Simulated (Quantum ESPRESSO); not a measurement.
# Grüneisen parameters and expansion of HfN (Fm-3m)

Which modes of HfN drive its thermal expansion?

Main program and level: Quantum ESPRESSO 7.5; DFT PBEsol, scalar-relativistic, plane waves, GBRV ultrasoft pseudopotentials.

The database entry behind the starting cell differs from later determinations by our own check (about 0.3 % short), so it need not match the best structure at ambient conditions.

### 1. Starting point

The structure is cubic, space group Fm-3m (No. 225). The conventional cell has a = 4.512 Å, b = 4.512 Å, c = 4.512 Å, α = 90.00°, β = 90.00°, γ = 90.00°. Nearest to Hf lie 6 N at 2.26 Å. N has 6 Hf at 2.26 Å nearest. Farther neighbours and most contacts between anions are not listed.

### 2. Probe on a coarse mesh

Before spending time, one coarse run tells the gap and the pressure of the starting cell.

Contents of probe.in:

```
&control
   calculation = 'scf'
   prefix = 'x'
   outdir = './tmp'
   pseudo_dir = './pseudo'
   tprnfor = .true.
   tstress = .true.
   verbosity = 'high'
/
&system
   ibrav = 0
   nat = 2
   ntyp = 2
   ecutwfc = 45.0
   ecutrho = 270.0
   occupations = 'smearing'
   smearing = 'gaussian'
   degauss = 0.01
/
&electrons
   conv_thr = 1.0d-07
   mixing_beta = 0.7
   electron_maxstep = 100
/
ATOMIC_SPECIES
 Hf    178.4900  Hf.upf
 N      14.0070  N.upf
CELL_PARAMETERS angstrom
     0.000000000    2.256000000    2.256000000
     2.256000000    0.000000000    2.256000000
     2.256000000    2.256000000    0.000000000
ATOMIC_POSITIONS crystal
 Hf     0.000000000   0.000000000   0.000000000
 N      0.500000000   0.500000000   0.500000000
K_POINTS automatic
 8 8 8 0 0 0
```

Launch:

```bash
$ OMP_NUM_THREADS=1 mpirun -n 8 pw.x -nk 8 -in probe.in > probe.out
```

What it wrote:

```text
Program PWSCF v.7.5

     This program is part of the open-source Quantum ESPRESSO suite
     for quantum simulation of materials; please cite
         "P. Giannozzi et al., J. Phys.:Condens. Matter 21 395502 (2009);
         "P. Giannozzi et al., J. Phys.:Condens. Matter 29 465901 (2017);
         "P. Giannozzi et al., J. Chem. Phys. 152 154105 (2020);
     in publications or presentations arising from this work. More details at

     Message from routine setup:
     using ibrav=0 with symmetry is DISCOURAGED, use correct ibrav instead

     G-vector sticks info
     --------------------
     sticks:   dense  smooth     PW     G-vecs:    dense   smooth      PW
     Sum         673     451    151                11575     6303    1211

     Using Slab Decomposition

     bravais-lattice index     =            0
     lattice parameter (alat)  =       6.0291  a.u.
     unit-cell volume          =     154.9687 (a.u.)^3
     number of atoms/cell      =            2
     number of atomic types    =            2
     number of electrons       =        17.00
     number of Kohn-Sham states=           13
     kinetic-energy cutoff     =      45.0000  Ry
     charge density cutoff     =     270.0000  Ry
     scf convergence threshold =      1.0E-07
     mixing beta               =       0.7000
     number of iterations used =            8  plain     mixing
     Exchange-correlation= SLA  PW   PSX  PSC
                           (   1   4  10   8   0   0   0)

     celldm(1)=   6.029107  celldm(2)=   0.000000  celldm(3)=   0.000000
     celldm(4)=   0.000000  celldm(5)=   0.000000  celldm(6)=   0.000000

     crystal axes: (cart. coord. in units of alat)
               a(1) = (   0.000000   0.707107   0.707107 )
               a(2) = (   0.707107   0.000000   0.707107 )
               a(3) = (   0.707107   0.707107   0.000000 )

     reciprocal axes: (cart. coord. in units 2 pi/alat)
               b(1) = ( -0.707107  0.707107  0.707107 )
               b(2) = (  0.707107 -0.707107  0.707107 )
               b(3) = (  0.707107  0.707107 -0.707107 )

     PseudoPot. # 1 for Hf read from file:
     ./pseudo/Hf.upf
     Pseudo is Ultrasoft + core correction, Zval = 12.0
     Using radial grid of  921 points,  8 beta functions with:
                l(1) =   0
                l(2) =   0
                l(3) =   0
                l(4) =   1
                l(5) =   1
                l(6) =   2
                l(7) =   2
                l(8) =   3
     Q(r) pseudized with  6 coefficients,  rinner =    1.200   1.200   1.200
                                                       1.200   1.200   1.200
                                                       1.200

     PseudoPot. # 2 for N  read from file:
     ./pseudo/N.upf
     Pseudo is Ultrasoft + core correction, Zval =  5.0
     Using radial grid of  729 points,  4 beta functions with:
                l(1) =   0
                l(2) =   0
                l(3) =   1
                l(4) =   1
     Q(r) pseudized with  8 coefficients,  rinner =    0.900   0.900   0.900

     atomic species   valence    mass     pseudopotential
     Hf               12.00   178.49000     Hf( 1.00)
     N                 5.00    14.00700     N ( 1.00)

     48 Sym. Ops., with inversion, found

                                    s                        frac. trans.

      isym =  1     identity

 cryst.   s( 1) = (     1          0          0      )
                  (     0          1          0      )
                  (     0          0          1      )

 cart.    s( 1) = (  1.0000000 -0.0000000  0.0000000 )
                  ( -0.0000000  1.0000000  0.0000000 )
                  ( -0.0000000  0.0000000  1.0000000 )

      isym =  2     180 deg rotation - cart. axis [0,0,1]

 cryst.   s( 2) = (     0          1         -1      )
                  (     1          0         -1      )
                  (     0          0         -1      )

 cart.    s( 2) = ( -1.0000000  0.0000000  0.0000000 )
                  (  0.0000000 -1.0000000  0.0000000 )
                  (  0.0000000 -0.0000000  1.0000000 )

      isym =  3     180 deg rotation - cart. axis [0,1,0]

 cryst.   s( 3) = (     0         -1          1      )
                  (     0         -1          0      )
                  (     1         -1          0      )

 cart.    s( 3) = ( -1.0000000 -0.0000000 -0.0000000 )
                  (  0.0000000  1.0000000 -0.0000000 )
                  (  0.0000000  0.0000000 -1.0000000 )

      isym =  4     180 deg rotation - cart. axis [1,0,0]

 cryst.   s( 4) = (    -1          0          0      )
                  (    -1          0          1      )
                  (    -1          1          0      )

 cart.    s( 4) = (  1.0000000  0.0000000 -0.0000000 )
                  ( -0.0000000 -1.0000000 -0.0000000 )
                  ( -0.0000000 -0.0000000 -1.0000000 )

      isym =  5     180 deg rotation - cart. axis [1,1,0]

 cryst.   s( 5) = (    -1          0          1      )
[...]
cart.    s( 5) = ( -0.0000000  1.0000000 -0.0000000 )
[...]
isym =  6     180 deg rotation - cart. axis [1,-1,0]

 cryst.   s( 6) = (     0         -1          0      )
[...]
cart.    s( 6) = (  0.0000000 -1.0000000 -0.0000000 )
[...]
isym =  7      90 deg rotation - cart. axis [0,0,-1]

 cryst.   s( 7) = (     0          1          0      )
[...]
cart.    s( 7) = (  0.0000000  1.0000000  0.0000000 )
[...]
isym =  8      90 deg rotation - cart. axis [0,0,1]

 cryst.   s( 8) = (     1          0         -1      )
[...]
cart.    s( 8) = ( -0.0000000 -1.0000000  0.0000000 )
[...]
isym =  9     180 deg rotation - cart. axis [1,0,1]

 cryst.   s( 9) = (    -1          1          0      )
[...]
cart.    s( 9) = (  0.0000000  0.0000000  1.0000000 )
[...]
isym = 10     180 deg rotation - cart. axis [-1,0,1]

 cryst.   s(10) = (     0          0         -1      )
[...]
cart.    s(10) = ( -0.0000000  0.0000000 -1.0000000 )
[...]
isym = 11      90 deg rotation - cart. axis [0,1,0]

 cryst.   s(11) = (     0          0          1      )
[...]
cart.    s(11) = ( -0.0000000 -0.0000000  1.0000000 )
[...]
isym = 12      90 deg rotation - cart. axis [0,-1,0]

 cryst.   s(12) = (     1         -1          0      )
[...]
occupation numbers
[...]
k =-0.0884-0.2652 0.2652 (   796 PWs)   bands (ev):

[...]
occupation numbers
[...]
k = 0.0000-0.1768 0.1768 (   799 PWs)   bands (ev):

[...]
occupation numbers
[...]
k = 0.3536 0.0000 0.0000 (   817 PWs)   bands (ev):

[...]
occupation numbers
[...]
k = 0.4419 0.0884-0.0884 (   792 PWs)   bands (ev):

[...]
occupation numbers
[...]
k =-0.1768-0.5303 0.5303 (   788 PWs)   bands (ev):

[...]
occupation numbers
[...]
k =-0.0884-0.4419 0.4419 (   789 PWs)   bands (ev):

[...]
occupation numbers
[...]
k = 0.0000-0.3536 0.3536 (   792 PWs)   bands (ev):

[...]
k = 0.5303-0.0000 0.0000 (   789 PWs)   bands (ev):

[...]
k =-0.0884-0.6187 0.6187 (   782 PWs)   bands (ev):

[...]
k = 0.0000-0.5303 0.5303 (   786 PWs)   bands (ev):

[...]
k =-0.7071 0.0000 0.0000 (   790 PWs)   bands (ev):

[...]
k = 0.3536 0.1768 0.0000 (   800 PWs)   bands (ev):

[...]
occupation numbers
[...]
k =-0.2652-0.4419 0.6187 (   791 PWs)   bands (ev):

[...]
occupation numbers
[...]
k =-0.1768-0.3536 0.5303 (   782 PWs)   bands (ev):

[...]
occupation numbers
[...]
k =-0.1768-0.5303 0.7071 (   793 PWs)   bands (ev):

[...]
occupation numbers
[...]
k =-0.0884-0.4419 0.6187 (   783 PWs)   bands (ev):

   -43.7356 -12.9220 -12.7031 -12.4980   3.1176  12.2509  13.2388  13.5494
    18.6109  21.5457  23.9655  24.5520  25.5527

     occupation numbers
     1.0000   1.0000   1.0000   1.0000   1.0000   1.0000   1.0000   1.0000
     0.9535   0.0000   0.0000   0.0000   0.0000

          k = 0.0000-0.3536 0.5303 (   788 PWs)   bands (ev):

   -43.7386 -12.9025 -12.7380 -12.4413   3.3195  11.6680  13.2073  13.3067
    20.1232  20.4782  23.3874  24.1091  26.5064

     occupation numbers
     1.0000   1.0000   1.0000   1.0000   1.0000   1.0000   1.0000   1.0000
     0.0000   0.0000   0.0000   0.0000   0.0000

          k =-0.7071 0.1768-0.0000 (   778 PWs)   bands (ev):

   -43.7326 -12.9715 -12.6179 -12.5620   2.7436  13.3121  13.7360  13.7767
    17.1263  22.8069  23.7691  24.3912  25.2176

     occupation numbers
     1.0000   1.0000   1.0000   1.0000   1.0000   1.0000   1.0000   1.0000
     1.0000   0.0000   0.0000   0.0000   0.0000

          k =-0.7071 0.3536 0.0000 (   772 PWs)   bands (ev):

   -43.7325 -12.7970 -12.7970 -12.5814   3.0818  12.6030  13.3100  13.3100
    19.9164  19.9164  24.3995  24.4082  24.9687

     occupation numbers
     1.0000   1.0000   1.0000   1.0000   1.0000   1.0000   1.0000   1.0000
     0.0000   0.0000   0.0000   0.0000   0.0000

     the Fermi energy is    18.7725 ev

!    total energy              =    -178.90841229 Ry
     estimated scf accuracy    <       0.00000003 Ry
     smearing contrib. (-TS)   =      -0.00055498 Ry
     internal energy E=F+TS    =    -178.90785731 Ry

     The total energy is F=E-TS. E is the sum of the following terms:
     one-electron contribution =      -5.02832647 Ry
     hartree contribution      =      13.17270692 Ry
     xc contribution           =     -80.84036237 Ry
     ewald contribution        =    -106.21187538 Ry

     convergence has been achieved in   8 iterations

     negative rho (up, down):  1.144E-01 0.000E+00

     Forces acting on atoms (cartesian axes, Ry/au):

     atom    1 type  1   force =    -0.00000000    0.00000000    0.00000000
     atom    2 type  2   force =     0.00000000   -0.00000000   -0.00000000
     The non-local contrib.  to forces
     atom    1 type  1   force =     0.00000000    0.00000000   -0.00000000
     atom    2 type  2   force =    -0.00000000    0.00000000    0.00000000
     The ionic contribution  to forces
     atom    1 type  1   force =     0.00000000    0.00000000    0.00000000
     atom    2 type  2   force =     0.00000000   -0.00000000    0.00000000
     The local contribution  to forces
     atom    1 type  1   force =    -0.00000000   -0.00000000   -0.00000000
     atom    2 type  2   force =    -0.00000000   -0.00000000   -0.00000000
     The core correction contribution to forces
     atom    1 type  1   force =     0.00000000   -0.00000000   -0.00000000
     atom    2 type  2   force =    -0.00000000   -0.00000000   -0.00000000
     The Hubbard contrib.    to forces
     atom    1 type  1   force =     0.00000000    0.00000000    0.00000000
     atom    2 type  2   force =     0.00000000    0.00000000    0.00000000
     The SCF correction term to forces
     atom    1 type  1   force =    -0.00000000    0.00000000   -0.00000000
     atom    2 type  2   force =    -0.00000000    0.00000000    0.00000000

     Total force =     0.000000     Total SCF correction =     0.000000

     Computing stress (Cartesian axis) and pressure

     negative rho (up, down):  1.144E-01 0.000E+00
          total   stress  (Ry/bohr**3)                   (kbar)     P=      -26.28
  -0.00017864   0.00000000   0.00000000          -26.28        0.00        0.00
   0.00000000  -0.00017864   0.00000000            0.00      -26.28        0.00
   0.00000000   0.00000000  -0.00017864            0.00        0.00      -26.28

     kinetic stress (kbar)  29284.67     -0.00      0.00
                               -0.00  29284.67     -0.00
                                0.00     -0.00  29284.67

     local   stress (kbar)  21907.22      0.00      0.00
                                0.00  21907.22      0.00
                                0.00      0.00  21907.22

     nonloc. stress (kbar) -12644.75      0.00      0.00
                                0.00 -12644.75      0.00
                                0.00      0.00 -12644.75

     hartree stress (kbar)   4168.09     -0.00      0.00
                               -0.00   4168.09      0.00
                                0.00      0.00   4168.09

     exc-cor stress (kbar)  51953.49      0.00     -0.00
                                0.00  51953.49     -0.00
                               -0.00     -0.00  51953.49

     corecor stress (kbar) -61087.55     -0.00      0.00
                               -0.00 -61087.55      0.00
                                0.00      0.00 -61087.55

     ewald   stress (kbar) -33607.45      0.00     -0.00
                                0.00 -33607.45     -0.00
                               -0.00     -0.00 -33607.45

     hubbard stress (kbar)      0.00      0.00      0.00
                                0.00      0.00      0.00
[...]
DFT-D   stress (kbar)      0.00      0.00      0.00
[...]
XDM     stress (kbar)      0.00      0.00      0.00
[...]
dft-nl  stress (kbar)      0.00      0.00      0.00
                                0.00      0.00      0.00
                                0.00      0.00      0.00

     TS-vdW  stress (kbar)      0.00      0.00      0.00
                                0.00      0.00      0.00
                                0.00      0.00      0.00

     MDB     stress (kbar)      0.00      0.00      0.00
                                0.00      0.00      0.00
                                0.00      0.00      0.00

     3D-RISM stress (kbar)      0.00      0.00      0.00
                                0.00      0.00      0.00
                                0.00      0.00      0.00

     Writing all to output data dir ./tmp/x.save/ :
     XML data file, charge density, pseudopotentials, collected wavefunctions

   JOB DONE.
```

Elapsed: 1.9 s, on 8 MPI ranks of Arm Neoverse V1, shared host; 15 s of CPU time.

This run has no spin polarisation although its electron count is odd.

Numbers from this step:

```yaml
volume_per_atom: 11.48 Å³
pressure: -2.628 GPa
gap_on_the_k_mesh: 0 eV
```

The start is under -2.6 GPa at this level and looks like a metal on this mesh.

[end of part 1 of 7]

[Logs are printed without paths, hosts, clocks, repeated set-up lines and the standing remarks that a program may print on its own settings, such as how far it seeks lower states.]

[Hosts, paths, dates, database ids (printed as entryN), source tags and the programs' standing remarks are cut or masked in the printed files.]

[A step with changed settings may run another functional than the one named; its input shows which.]

[Of the runs on displaced cells, only some may be shown.]
